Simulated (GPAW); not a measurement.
# Calculated records

```
! title: STM contrast on SbI3 monolayer
! method: GPAW, PAW setups; slab in vacuum (and 1 further level or step)
! program: GPAW 26.7.0
! settings of one run: mode pw, cutoff 400 eV, PBE, k mesh (6, 6), fermi-dirac smearing, smearing width 0.05 eV, nbands 160, dipole on, probe 5.8 Å, height 3.5 Å, vac 8 Å, STM (-1.5, 2) V
! cost: 2 runs, 1.6 h in all on 1 thread of Arm Neoverse V1, shared host (the runs of this entry)
! notes: The images are of Tersoff-Hamann type: an s-wave tip, no tip-sample forces, heights closer than in a microscope. The layer’s cell and atoms come from the relaxation; spin-orbit coupling and temperature are left out.
! work function, upper and lower face (Fermi level placed in the gap by the smearing): 5.094 and 5.089 eV
! ionisation energy from the upper face (highest filled level on the mesh): 6.27 eV
! electron affinity from the upper face (lowest empty Kohn-Sham level on the mesh): 4.03 eV
! dipole along the normal: -8.9e-4 e Å, near the numerical noise
! corrugation at -1.5 V: 0.866 Å
! corrugation at 2 V: 0.517 Å
CELL_PARAMETERS angstrom
7.66077 0.00000 0.00000
-3.83038 6.63442 0.00000
0.00000 0.00000 19.58070
ATOMIC_POSITIONS crystal
I 0.64636 0.00000 0.40857
I 0.00000 0.64636 0.40857
I 0.35364 0.35364 0.40857
Sb 0.33333 0.66667 0.50000
Sb 0.66667 0.33333 0.50000
I 0.35364 0.00000 0.59143
I 0.00000 0.35364 0.59143
I 0.64636 0.64636 0.59143
```

[Logs are printed without paths, hosts, clocks, repeated set-up lines and the standing remarks that a program may print on its own settings, such as how far it seeks lower states.]

[Hosts, paths, dates, database ids (printed as entryN), source tags and the programs' standing remarks are cut or masked in the printed files.]
